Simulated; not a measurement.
# Pb wire along [111], 6 atoms a period: bands by functional and under strain, part 3 of 4

What gap, if any, does the Pb wire along [111], 6 atoms a period have, and how does it change with the functional and under strain?

DFT PBE, plane waves, PAW; relaxation of a wire's period (the session's first sound run).

So far. Step 5 (Levels at the same atoms, level PBEsol, cutoff 420 eV): Bands cross the Fermi level, as under PBE at the relaxed period. Step 6 (Levels at the same atoms, level r2SCAN, cutoff 500 eV): Bands cross the Fermi level, as under PBE at the relaxed period.

### 7. With spin-orbit coupling

This step: DFT PBE, plane waves, fully relativistic PAW; bands of a perfect wire with spin-orbit coupling.

Spin-orbit coupling mixes the spins and splits bands that cross or touch without it, so it can open or close channels. Fully relativistic datasets take the place of the scalar ones. Against the first PBE run of this kind, the mesh along the wire has 8 points against 12.

Input file input.yaml:

```yaml
crystal:
  lattice:
    - [10.357, 0.0, 0.0]
    - [0.0, 10.907, 0.0]
    - [0.0, 0.0, 6.761203685]
  atoms:
    - { symbol: Pb, position: [0.380658051, 0.5, 0.0] }
    - { symbol: Pb, position: [0.733797311, 0.5, 0.0] }
    - { symbol: Pb, position: [0.557231213, 0.386166506, 0.32696375] }
    - { symbol: Pb, position: [0.557211882, 0.692164469, 0.21612309] }
    - { symbol: Pb, position: [0.557231213, 0.613833494, 0.67303625] }
    - { symbol: Pb, position: [0.557211882, 0.307835531, 0.78387691] }
kpoints:
  mp_grid: { grid: [1, 1, 8] }
  band_path: { path: ["Γ", Z], npoints: 50 }
scf:
  occupations: { method: fermi_dirac, width: 0.05 }
hamiltonian:
  xc: pbe
  pseudopotentials: { kind: paw_fr }
magnetization:
  noncollinear: true
  spin_orbit: true
```

Command:

```bash
$ dft run input.yaml --threads 8 --pin off --max-ram 16384MiB --backend cpu --events-out ev --progress --plain --runs-dir out
```

Numbers of over 12 decimals in the logs are rounded to 6 here.

The program printed:

```text
[...]
non-collinear run that drives no moment, with spin-orbit: no starting moment large enough to seed its density (crystal.atoms[].spin), no starting occupations that ask for one, no magnetisation constraint and no magnetic field, so the semilocal B_xc is pinned to zero
Crystal: 6 atoms, lattice volume = 763.771 Å³
Basis set: ecut = 420 eV, 14989 PW (Γ)
Bands: 102, of which v1, the nominal top of the filled ones, is band 84 counted from 1 (83 counted from 0)
Symmetry: 2 space group operations + 2 with time reversal
[...]
k-points: 5 of 8
Projection manifold: j_resolved (fully-relativistic pseudo-atomic orbitals)
[...]
SCF iter   1: F=—  HF=-71669.174509 eV  |F-HF|=—  |Δ(HF+E_count)|=         —  Δρ=6.46e-3  dr2=1.49e0  dr2_m=0.00e0 (ungated)  ethr=1.76e-3  |M|=0.00e0 ∫|m|=0.00e0 μB  |m|>n=0.0e0 m-floor=0.0e0 τ_xc=0.0e0  β_m=1.00  ⟨swp⟩=2.0  Hψ=3306  notcnv=0
[...]
spin=Noncollinear: LDOS preconditioning applied to the charge; magnetization (m_x, m_y, m_z) channels mix plain (no charge-response kernel on spin).
SCF iter   2: F=—  HF=-71668.800300 eV  |F-HF|=—  |Δ(HF+E_count)|=   3.74e-1  Δρ=4.37e-3  dr2=2.30e-1  dr2_m=0.00e0 (ungated)  ethr=1.76e-3  |M|=0.00e0 ∫|m|=0.00e0 μB  |m|>n=0.0e0 m-floor=0.0e0 τ_xc=0.0e0  β_m=0.94  ⟨swp⟩=5.0  Hψ=1082  notcnv=0
[...]
SCF iter   8: F=-71668.766823 eV  HF=-71668.766823 eV  |F-HF|=4.93e-8  |Δ(HF+E_count)|=   3.68e-8  Δρ=3.03e-6  dr2=9.50e-8  dr2_m=0.00e0 (ungated)  ethr=1.19e-10  |M|=0.00e0 ∫|m|=0.00e0 μB  |m|>n=0.0e0 m-floor=0.0e0 τ_xc=0.0e0  ⟨swp⟩=13.6  Hψ=2740  notcnv=0
SCF 1 converged in 8 iterations: F = -71668.766823 eV  dr2 = 9.50e-8
[...]
SCF converged after 8 iterations
Magnetization: |M| = 0.0000 μB,  M = (+0.0000, +0.0000, +0.0000) μB
Absolute magnetization: 0.0000 μB (∫|m|)
  site 0: m = (+0.0000, +0.0000, +0.0000) μB, |m| = 0.0000 μB  (R = 1.29 Å)
  site 1: m = (+0.0000, +0.0000, +0.0000) μB, |m| = 0.0000 μB  (R = 1.29 Å)
  site 2: m = (+0.0000, +0.0000, +0.0000) μB, |m| = 0.0000 μB  (R = 1.29 Å)
  site 3: m = (+0.0000, +0.0000, +0.0000) μB, |m| = 0.0000 μB  (R = 1.30 Å)
  site 4: m = (+0.0000, +0.0000, +0.0000) μB, |m| = 0.0000 μB  (R = 1.29 Å)
  site 5: m = (+0.0000, +0.0000, +0.0000) μB, |m| = 0.0000 μB  (R = 1.30 Å)
Free energy (F): -71668.766823 eV
[...]
Internal energy: -71668.736739 eV  (E = F + TS)
E sigma→0 (E₀):  -71668.751781 eV
Entropy (-TS):   -0.030085 eV (-5.014 meV/atom)
Fermi energy:    -0.368571 eV
[...]
--- Band table (eV; the first three rows and the last of 5) ---
  k-point 0: bands = [... 80 lower, -1.3567, -1.3567, -0.9781, -0.9781, -0.5067, -0.5067, 1.1879, 1.1879, ... 14 higher]
  k-point 1: bands = [... 80 lower, -1.3819, -1.3819, -1.0854, -1.0853, -0.2463, -0.2463, 1.0805, 1.0806, ... 14 higher]
  k-point 2: bands = [... 80 lower, -1.3959, -1.3959, -0.8703, -0.8701, 0.1082, 0.1083, 0.7956, 0.7956, ... 14 higher]
  k-point 4: bands = [... 80 lower, -1.4375, -1.4375, -0.3271, -0.3271, 0.0687, 0.0687, 0.4796, 0.4796, ... 14 higher]
```

It took 75 s on 8 threads of Intel Xeon Platinum 8488C (Sapphire Rapids), shared host; peak memory 8.5 GiB; 9.9 min of CPU time.

This step gave:

```yaml
energy_at_zero_smearing: -71668.7518 eV
```

Electronic bands along the path, in eV, zero at the Fermi level:

| point | band 81 | band 82 | band 83 | band 84 | band 85 | band 86 | band 87 | band 88 |
| --- | --- | --- | --- | --- | --- | --- | --- | --- |
| Γ | -0.99 | -0.99 | -0.61 | -0.61 | -0.14 | -0.14 | 1.56 | 1.56 |
| halfway | -1.03 | -1.03 | -0.50 | -0.50 | 0.48 | 0.48 | 1.16 | 1.16 |
| Z | -1.07 | -1.07 | 0.04 | 0.04 | 0.44 | 0.44 | 0.85 | 0.85 |

Bands cross the Fermi level, as under PBE at the relaxed period, with no moment.

### 8. Strain along the wire, period over the relaxed period 0.94

This step: DFT PBE, plane waves, PAW; relaxation at a fixed period.

The period is set to 0.94 times the relaxed one and the atoms relax within it: strain changes bond lengths and angles, which shifts the bands against each other. Against the first PBE run of this kind, the mesh along the wire has 10 points against 12.

The cell differs from the one that the last finished run ended in (c 6.761 → 6.356 Å).

input.yaml, as its differences from that of step 7:

```diff
@@ -4,3 +4,3 @@
     - [0.0, 10.907, 0.0]
-    - [0.0, 0.0, 6.761203685]
+    - [0.0, 0.0, 6.3555314639]
   atoms:
@@ -13,3 +13,3 @@
 kpoints:
-  mp_grid: { grid: [1, 1, 8] }
+  mp_grid: { grid: [1, 1, 10] }
   band_path: { path: ["Γ", Z], npoints: 50 }
@@ -19,5 +19,6 @@
   xc: pbe
-  pseudopotentials: { kind: paw_fr }
-magnetization:
-  noncollinear: true
-  spin_orbit: true
+relax:
+  max_steps: 40
+  f_tol: 0.02
+output:
+  stress: true
```

The program printed:

```text
[...]
Warning: output.stress: scf.convergence.dr2_threshold = 1e-7 eV (the SCF's general default) is looser than the 6e-10 eV advised for a printed stress (1e-10 eV for each atom of the cell: 6). What an SCF threshold leaves in a stress goes as its square root, and in the free energy as the threshold itself, and one threshold admits the most on a small cell: [figures from the program's tests cut] Every solve of this run an [...]
[...]
Crystal: 6 atoms, lattice volume = 717.945 Å³
Basis set: ecut = 420 eV, 14059 PW (Γ), exchange–correlation on 144×150×90 points (8 copies of the dense FFT grid, shifted against one another)
Bands: 51, of which v1, the nominal top of the filled ones, is band 42 counted from 1 (41 counted from 0)
Symmetry: 2 space group operations
[...]
k-points: 6 of 10
[...]
SCF iter   1: F=—  HF=-71435.899706 eV  |F-HF|=—  |Δ(HF+E_count)|=         —  Δρ=1.04e-3  dr2=1.76e-2  ethr=1.77e-3  ⟨swp⟩=8.8  Hψ=1319  notcnv=0  defer=4
[...]
SCF iter   6: F=-71435.900281 eV  HF=-71435.900281 eV  |F-HF|=5.80e-8  |Δ(HF+E_count)|=   1.53e-6  Δρ=4.84e-6  dr2=2.41e-7  ethr=1.05e-8  ⟨swp⟩=3.0  Hψ=1209  notcnv=0
SCF 1 converged in 6 iterations: F = -71435.900281 eV  dr2 = 2.41e-7
[...]
relax step   1: F+E_penalty+E_count = -71435.90028098 eV  Δ(F+E_penalty+E_count) = +0.000e0 eV  max|allowed force component| = 6.076e-1 eV/Å  Δτ_max = 0.0000 Å  (6 SCF iters, dr2 threshold 1.00e-5 eV, accepted)
[...]
SCF iter   5: F=-71435.995061 eV  HF=-71435.995067 eV  |F-HF|=6.62e-6  |Δ(HF+E_count)|=   3.82e-5  Δρ=2.55e-5  dr2=9.09e-6  ethr=2.75e-8  ⟨swp⟩=3.5  Hψ=1360  notcnv=0
SCF 2 converged in 5 iterations: F = -71435.995061 eV  dr2 = 9.09e-6
relax step   2: F+E_penalty+E_count = -71435.99506065 eV  Δ(F+E_penalty+E_count) = -9.478e-2 eV  max|allowed force component| = 2.319e-1 eV/Å  Δτ_max = 0.1403 Å  (5 SCF iters, dr2 threshold 2.31e-5 eV, accepted)
SCF iter   1: F=—  HF=-71436.026721 eV  |F-HF|=—  |Δ(HF+E_count)|=         —  Δρ=8.67e-4  dr2=4.56e-3  ethr=6.11e-5  ⟨swp⟩=5.5  Hψ=945  notcnv=0  defer=7
[...]
SCF iter   6: F=-71436.025923 eV  HF=-71436.025923 eV  |F-HF|=5.22e-9  |Δ(HF+E_count)|=   9.00e-7  Δρ=3.39e-6  dr2=1.24e-7  ethr=4.00e-9  ⟨swp⟩=5.0  Hψ=1111  notcnv=0
SCF 3 converged in 6 iterations: F = -71436.025923 eV  dr2 = 1.24e-7
relax step   3: F+E_penalty+E_count = -71436.02592259 eV  Δ(F+E_penalty+E_count) = -3.086e-2 eV  max|allowed force component| = 1.675e-1 eV/Å  Δτ_max = 0.0540 Å  (6 SCF iters, dr2 threshold 3.36e-6 eV, accepted)
[...]
relax step   4: F+E_penalty+E_count = -71436.00687702 eV  Δ(F+E_penalty+E_count) = +1.905e-2 eV  max|allowed force component| = 2.389e-1 eV/Å  Δτ_max = 0.1177 Å  (5 SCF iters, dr2 threshold 4.09e-6 eV, rejected (line search))
[...]
relax step   5: F+E_penalty+E_count = -71436.03673376 eV  Δ(F+E_penalty+E_count) = -1.081e-2 eV  max|allowed force component| = 2.430e-2 eV/Å  Δτ_max = 0.0448 Å  (6 SCF iters, accepted)
[...]
relax step   6: F+E_penalty+E_count = -71436.03683113 eV  Δ(F+E_penalty+E_count) = -9.737e-5 eV  max|allowed force component| = 2.159e-2 eV/Å  Δτ_max = 0.0130 Å  (5 SCF iters, accepted)
SCF iter   1: F=—  HF=-71436.037175 eV  |F-HF|=—  |Δ(HF+E_count)|=         —  Δρ=9.58e-5  dr2=1.09e-4  ethr=1.26e-6  ⟨swp⟩=3.0  Hψ=778  notcnv=0  defer=8
[...]
SCF iter   4: F=-71436.037090 eV  HF=-71436.037090 eV  |F-HF|=3.48e-8  |Δ(HF+E_count)|=   4.83e-7  Δρ=3.29e-6  dr2=9.93e-8  ethr=1.19e-10  ⟨swp⟩=4.0  Hψ=1444  notcnv=0
SCF 7 converged in 4 iterations: F = -71436.037090 eV  dr2 = 9.93e-8
relax step   7: F+E_penalty+E_count = -71436.03709041 eV  Δ(F+E_penalty+E_count) = -2.593e-4 eV  max|allowed force component| = 8.055e-3 eV/Å  Δτ_max = 0.0067 Å  (4 SCF iters, accepted)
[...]
the band table was solved once a step of the walk had ended and its energy, with any forces and stress, was formed, with the checks that follow a solve (1613 applications of the Hamiltonian). They found nothing against the state; the energy, forces and stress were not computed again (output.eigenvalues in the input reference)
[...]
SCF converged after 4 iterations
Free energy (F): -71436.037090 eV
[...]
Internal energy: -71436.017517 eV  (E = F + TS)
E sigma→0 (E₀):  -71436.027304 eV
Entropy (-TS):   -0.019574 eV (-3.262 meV/atom)
Fermi energy:    0.008168 eV
[...]
--- Forces (eV/Å), atoms counted from 1 ---
  atom   1  Pb     0.00221201     0.00000000     0.00000000
  atom   2  Pb    -0.00218446     0.00000000     0.00000000
  atom   3  Pb    -0.00000627    -0.00197120    -0.00805503
  atom   4  Pb    -0.00000603     0.00341571     0.00235536
  atom   5  Pb    -0.00000627     0.00197120     0.00805503
  atom   6  Pb    -0.00000603    -0.00341571    -0.00235536
  max |Σ_I F_I| component: 2.95e-6 eV/Å
--- Stress (GPa, compression-positive) ---
       -0.010004       0.000000       0.000000
        0.000000      -0.066763      -0.005630
        0.000000      -0.005630       0.282740
  P = ⅓ Tr σ = 0.0687 GPa (0.687 kbar)
--- Band table (eV; the first three rows and the last of 6) ---
  k-point 0: bands = [... 38 lower, -1.5115, -1.4515, -0.8746, -0.6501, -0.5605, 1.5840, 1.6438, 1.7576, ... 5 higher]
  k-point 1: bands = [... 38 lower, -1.4257, -1.2400, -1.1174, -0.6785, -0.3397, 1.4951, 1.5442, 1.7209, ... 5 higher]
  k-point 2: bands = [... 38 lower, -1.4398, -1.3528, -1.0237, -0.4363, -0.0780, 1.2543, 1.3514, 1.7775, ... 5 higher]
  k-point 5: bands = [... 38 lower, -1.6886, -1.1096, -0.3543, 0.2389, 0.2452, 0.6824, 1.1454, 1.4547, ... 5 higher]
--- Relaxed structure (7 steps of the walk, 6 accepted, 0 SCFs on fresh bases) ---
  F+E_penalty+E_count = -71436.03709041 eV   max|allowed force component| = 8.055e-3 eV/Å
  atoms:
    - { symbol: Pb, position: [0.359537, 0.5, 0] }
    - { symbol: Pb, position: [0.754910, 0.5, 0] }
    - { symbol: Pb, position: [0.557224, 0.392931, 0.319311] }
    - { symbol: Pb, position: [0.557224, 0.693696, 0.205999] }
    - { symbol: Pb, position: [0.557224, 0.607069, 0.680689] }
    - { symbol: Pb, position: [0.557224, 0.306304, 0.794001] }
```

It took 16 s on 8 threads; peak memory 2.5 GiB; 1.9 min of CPU time.

Step by step:

| step | energy less that of the first step (eV) | largest force component (eV/Å) |
| --- | --- | --- |
| 1 | 0.0000 | 0.6076 |
| 2 | -0.0948 | 0.2319 |
| 3 | -0.1256 | 0.1675 |
| 4 | -0.1066 | 0.2389 |
| 5 | -0.1365 | 0.0243 |
| 6 | -0.1366 | 0.0216 |
| 7 | -0.1368 | 0.0081 |

Relaxation step 4 was tried and not accepted.

Forces are held to the 2 operations that the run works with; a distortion that breaks them can't arise in this run.

The atoms that moved most (Å):

| atom | dx | dy | dz | length |
| --- | --- | --- | --- | --- |
| Pb1 | -0.219 | 0.000 | 0.000 | 0.219 |
| Pb2 | 0.219 | 0.000 | 0.000 | 0.219 |
| Pb5 | 0.000 | -0.074 | 0.049 | 0.088 |
| Pb3 | 0.000 | 0.074 | -0.049 | 0.088 |
| Pb4 | 0.000 | 0.017 | -0.064 | 0.066 |
| Pb6 | 0.000 | -0.017 | 0.064 | 0.066 |

The relaxed structure:

```
Pb
1.0
    10.35700    0.00000    0.00000
     0.00000   10.90700    0.00000
     0.00000    0.00000    6.35553
Pb
6
Cartesian
  3.7237 5.4535 0.0000
  7.8186 5.4535 0.0000
  5.7712 4.2857 2.0294
  5.7712 7.5661 1.3092
  5.7712 6.6213 4.3261
  5.7712 3.3409 5.0463
```

Numbers from this step:

| Property | Result |
| --- | --- |
| energy at zero smearing | -71436.0273 eV |

The electronic bands at the labelled points (eV, zero at the Fermi level):

| point | band 39 | band 40 | band 41 | band 42 | band 43 | band 44 | band 45 | band 46 |
| --- | --- | --- | --- | --- | --- | --- | --- | --- |
| Γ | -1.52 | -1.46 | -0.88 | -0.66 | -0.57 | 1.58 | 1.64 | 1.75 |
| halfway | -1.59 | -1.31 | -1.11 | -0.11 | 0.02 | 1.11 | 1.29 | 1.58 |
| Z | -1.70 | -1.12 | -0.36 | 0.23 | 0.24 | 0.67 | 1.14 | 1.45 |

Bands cross the Fermi level, as under PBE at the relaxed period.

### 9. Strain along the wire, period over the relaxed period 0.97

The period is set to 0.97 times the relaxed one and the atoms relax within it: strain changes bond lengths and angles, which shifts the bands against each other. Against the first PBE run of this kind, the mesh along the wire has 10 points against 12.

The cell differs from the one that the last finished run ended in (c 6.356 → 6.558 Å).

input.yaml, as its differences from that of step 8:

```diff
@@ -4,3 +4,3 @@
     - [0.0, 10.907, 0.0]
-    - [0.0, 0.0, 6.3555314639]
+    - [0.0, 0.0, 6.5583675745]
   atoms:
```

The program printed:

```text
[...]
Crystal: 6 atoms, lattice volume = 740.858 Å³
Basis set: ecut = 420 eV, 14487 PW (Γ), exchange–correlation on 144×150×90 points (8 copies of the dense FFT grid, shifted against one another)
Bands: 51, of which v1, the nominal top of the filled ones, is band 42 counted from 1 (41 counted from 0)
Symmetry: 2 space group operations
[...]
F+E_penalty+E_count = -71436.06994761 eV   max|allowed force component| = 1.782e-2 eV/Å
  atoms:
    - { symbol: Pb, position: [0.374783, 0.5, 0] }
    - { symbol: Pb, position: [0.739665, 0.5, 0] }
    - { symbol: Pb, position: [0.557225, 0.386613, 0.326619] }
    - { symbol: Pb, position: [0.557222, 0.693892, 0.211796] }
    - { symbol: Pb, position: [0.557225, 0.613387, 0.673381] }
    - { symbol: Pb, position: [0.557222, 0.306108, 0.788204] }
[key lines of the parts left out:]
SCF converged after 5 iterations
Free energy (F): -71436.069948 eV
Fermi energy:    -0.090112 eV
P = ⅓ Tr σ = 0.0625 GPa (0.625 kbar)
```

Elapsed: 11 s, on 8 threads; peak memory 2.5 GiB; 81 s of CPU time.

The steps of the relaxation:

| step | energy less that of the first step (eV) | largest force component (eV/Å) |
| --- | --- | --- |
| 1 | 0.0000 | 0.2856 |
| 2 | -0.0188 | 0.0630 |
| 3 | -0.0206 | 0.0178 |

The run keeps the 2 symmetry operations that it works with, so distortions that break them were not tested.

The atoms that moved most (Å):

| atom | dx | dy | dz | length |
| --- | --- | --- | --- | --- |
| Pb1 | -0.061 | 0.000 | 0.000 | 0.061 |
| Pb2 | 0.061 | 0.000 | 0.000 | 0.061 |
| Pb6 | 0.000 | -0.019 | 0.028 | 0.034 |
| Pb4 | 0.000 | 0.019 | -0.028 | 0.034 |
| Pb3 | 0.000 | 0.005 | -0.002 | 0.005 |
| Pb5 | 0.000 | -0.005 | 0.002 | 0.005 |

Final coordinates:

```xyz
6
Lattice="10.3570 0.0000 0.0000 0.0000 10.9070 0.0000 0.0000 0.0000 6.5584" Properties=species:S:1:pos:R:3
Pb    3.8816    5.4535    0.0000
Pb    7.6607    5.4535    0.0000
Pb    5.7712    4.2168    2.1421
Pb    5.7711    7.5683    1.3890
Pb    5.7712    6.6902    4.4163
Pb    5.7711    3.3387    5.1693
```

This step gave:

| Property | Result |
| --- | --- |
| energy at zero smearing | -71436.0573 eV |

(Part 3 of 4 ends here.)

[Logs are printed without paths, hosts, clocks, repeated set-up lines and the standing remarks that a program may print on its own settings, such as how far it seeks lower states.]

[Hosts, paths, dates, database ids (printed as entryN), source tags and the programs' standing remarks are cut or masked in the printed files.]
